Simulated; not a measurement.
# Simulated STM of Ir(100)-(3x1)-S, hollow site, part 2 of 2

Wanted: filled- and empty-state images of Ir(100)-(3x1)-S, hollow site.

Plane-wave DFT, LDA, built-in PAW (the session's first sound run).

So far. Step 2 (Relaxing the slab): The work function of the upper face is 5.38 eV.

## 3. Band densities for the images (continued)

Band density in the ca plane at fractional y = 0.500, with atoms of Ir and S within 0.2 Å of it.

Values in Å⁻³, 12 rows by 16 columns, each cell a mean:
```
0.05 0.14 0.07 0.02 0.02 0.11 0.03 0.02 0.02 0.00 0.00 0.00 0.00 0.00 0.00 0.00
0.13 0.49 0.42 0.01 0.09 0.30 0.15 0.01 0.01 0.00 0.00 0.00 0.00 0.00 0.00 0.00
0.10 0.39 0.30 0.01 0.06 0.25 0.12 0.02 0.02 0.00 0.00 0.00 0.00 0.00 0.00 0.00
0.04 0.09 0.03 0.02 0.01 0.06 0.02 0.04 0.04 0.01 0.00 0.00 0.00 0.00 0.00 0.00
0.05 0.14 0.07 0.02 0.02 0.10 0.03 0.04 0.03 0.01 0.00 0.00 0.00 0.00 0.00 0.00
0.13 0.49 0.42 0.01 0.08 0.30 0.16 0.01 0.01 0.00 0.00 0.00 0.00 0.00 0.00 0.00
0.11 0.39 0.31 0.01 0.07 0.26 0.11 0.01 0.01 0.00 0.00 0.00 0.00 0.00 0.00 0.00
0.04 0.09 0.04 0.02 0.02 0.05 0.02 0.02 0.02 0.00 0.00 0.00 0.00 0.00 0.00 0.00
0.05 0.15 0.08 0.02 0.02 0.09 0.03 0.01 0.02 0.02 0.00 0.00 0.00 0.00 0.00 0.00
0.14 0.51 0.45 0.01 0.09 0.28 0.14 0.01 0.03 0.06 0.01 0.00 0.00 0.00 0.00 0.00
0.11 0.41 0.32 0.01 0.07 0.23 0.10 0.01 0.03 0.05 0.01 0.00 0.00 0.00 0.00 0.00
0.04 0.09 0.04 0.02 0.02 0.05 0.02 0.02 0.02 0.01 0.00 0.00 0.00 0.00 0.00 0.00
```
Columns run along c (16.0 Å, from fractional 0.28 to 0.94 of the cell), rows up along a (8.1 Å). Atoms in or near the plane, at fractional coordinates: Ir at (0.35, 0.17), Ir at (0.35, 0.50), Ir at (0.35, 0.83), Ir at (0.50, 0.17), Ir at (0.51, 0.50), Ir at (0.51, 0.83), S at (0.64, 0.17).

By hand: a state at energy E under a flat barrier decays with κ = 0.512 √(barrier in eV) Å⁻¹. For the window at +0.05 V the mean barrier is 5.38 − (+0.03) = 5.36 eV, so κ = 1.19 Å⁻¹ for states at the zone centre; the fit gives 1.37 Å⁻¹. It is larger, as for states with momentum along the surface, which decay faster.

Over the biases and setpoints the corrugation runs from 0.63 to 0.77 Å.

## 4. A changed input

A run with a changed input: it repeats the earlier run that gave the images with kpoints.mp_grid.grid from [8, 22, 1] to [2, 6, 1]; its output block differs too.

The input, input.yaml:

```yaml
crystal:
  lattice:
    - [8.1458701193, 0.0, 0.0]
    - [0.0, 2.7152900398, 0.0]
    - [0.0, 0.0, 24.3747024494]
  atoms:
    - { symbol: Ir, position: [0.1666666667, 0.5, 0.3487222056] }
    - { symbol: Ir, position: [0.5000000017, 0.5, 0.3487222056] }
    - { symbol: Ir, position: [0.8333333317, 0.5, 0.3487222056] }
    - { symbol: Ir, position: [1.7e-09, 0.0, 0.427492398] }
    - { symbol: Ir, position: [0.3333333317, 0.0, 0.427492398] }
    - { symbol: Ir, position: [0.6666666667, 0.0, 0.427492398] }
    - { symbol: Ir, position: [0.1666666667, 0.5, 0.5035648843] }
    - { symbol: Ir, position: [0.5001279825, 0.5, 0.50510386] }
    - { symbol: Ir, position: [0.8332053508, 0.5, 0.50510386] }
    - { symbol: Ir, position: [-0.0050550419, 0.0, 0.5835757126] }
    - { symbol: Ir, position: [0.3383883752, 0.0, 0.5835757126] }
    - { symbol: Ir, position: [0.6666666667, 0.0, 0.5788996176] }
    - { symbol: S, position: [0.1666666667, 0.5, 0.6382819884] }
kpoints:
  mp_grid: { grid: [2, 6, 1] }
hamiltonian:
  xc: lda
scf:
  occupations: { method: fermi_dirac, width: 0.05 }
  convergence: { dr2_threshold: 1.0e-09 }
  n_extra_bands: 26
efield:
  axis: 3
  dipole_correction: true
  ramp_position: 0.97
  ramp_width: 0.06
output:
  band_densities: [{ e_range: [-0.4, 0] }, { e_range: [0, 0.4] }]
  write_potential: true
  write_density: true
  volumetric_format: npy
```

Run with:

```bash
$ dft run input.yaml --threads 4 --pin off --max-ram 6144MiB --backend cpu --events-out ev --progress --plain --runs-dir out
```

The job ended after 13 s (4 threads of Intel Xeon Platinum 8488C (Sapphire Rapids), shared host; peak memory 1.8 GiB).

```
                                      quantity  this run  earlier run  difference
                work function, upper face (eV)     5.476        5.380       0.096
                work function, lower face (eV)     5.964        5.893       0.072
                 dipole along the normal (e·Å)   0.05965      0.06264     -0.0030
                decay constant at -0.4 V (Å⁻¹)     1.389        1.339       0.050
corrugation at -0.4 V, setpoint from 3.5 Å (Å)    0.9536       0.6950        0.26
                decay constant at +0.4 V (Å⁻¹)     1.282        1.307      -0.025
corrugation at +0.4 V, setpoint from 3.5 Å (Å)    0.7698       0.6279        0.14
```

What moves beyond 0.01 in its unit (for the dipole 0.5 % and 5e-5 e·Å, for corrugations under 0.1 Å a tenth of their size): corrugation at -0.4 V, setpoint from 3.5 Å (+0.259 Å), corrugation at +0.4 V, setpoint from 3.5 Å (+0.142 Å), work function, upper face (+0.096 eV), dipole along the normal (-0.00299 e·Å) and work function, lower face (+0.0716 eV), among others.

The change shows in the results, which are not taken further.

## 5. A changed input

Another changed input: it repeats the earlier run that gave the images with basis.ecutwfc to 550 eV, total_charge to -1 and crystal.symmetry to detect: false; its output block differs too.

Edit input.yaml of step 4 so:

```diff
@@ -19,4 +19,5 @@
     - { symbol: S, position: [0.1666666667, 0.5, 0.6382819884] }
+  symmetry: { detect: false }
 kpoints:
-  mp_grid: { grid: [2, 6, 1] }
+  mp_grid: { grid: [8, 22, 1] }
 hamiltonian:
@@ -37 +38,4 @@
   volumetric_format: npy
+basis:
+  ecutwfc: "550 eV"
+total_charge: -1
```

Elapsed: 0.02 s, on 4 threads; peak memory 0.043 GiB.

The input was rejected at the start.

The program's message: “Error: efield: with total_charge ≠ 0 without external_charges — the saw-weighted dipole of a charged cell depends on the ramp position (the isolated-slab reference a dipole correction restores does no …”

## 6. Results

* work function: 5.38 eV
* filled states, sample bias -0.05 V, setpoint the mean density at 3.5 Å: corrugation 0.67 Å, highest over S
* filled states, sample bias -0.4 V, setpoint the mean density at 3.5 Å: corrugation 0.69 Å, highest over S
* filled states, sample bias -1.2 V, setpoint the mean density at 3.5 Å: corrugation 0.76 Å, highest over S
* empty states, sample bias +0.05 V, setpoint the mean density at 3.5 Å: corrugation 0.77 Å, highest over S
* empty states, sample bias +0.4 V, setpoint the mean density at 3.5 Å: corrugation 0.63 Å, highest 1.4 Å off the nearest upper atom (S)
* empty states, sample bias +1.2 V, setpoint the mean density at 3.5 Å: corrugation 0.70 Å, highest 1.4 Å off the nearest upper atom (S)

**Reading.** The bright spots lie over S in the filled states and over S or, by bias and height, over a site between the upper atoms in the empty states, with corrugations from 0.63 to 0.77 Å. Between 3 and 5 Å the density falls as exp(−2κz) with κ from 1.26 to 1.40 Å⁻¹, so the current drops by a factor of 12 to 17 per ångström. Windows of 0.1 eV or less hold few states of the mesh, so their images are sensitive to sampling. The Tersoff-Hamann model takes an s-wave tip and leaves out forces between tip and sample. The in-plane cell was held at the value typed in, not relaxed. Spin-orbit coupling is left out, which matters for the bands of elements this heavy.

[Logs are printed without paths, hosts, clocks, repeated set-up lines and the standing remarks that a program may print on its own settings, such as how far it seeks lower states.]

[Hosts, paths, dates, database ids (printed as entryN), source tags and the programs' standing remarks are cut or masked in the printed files.]
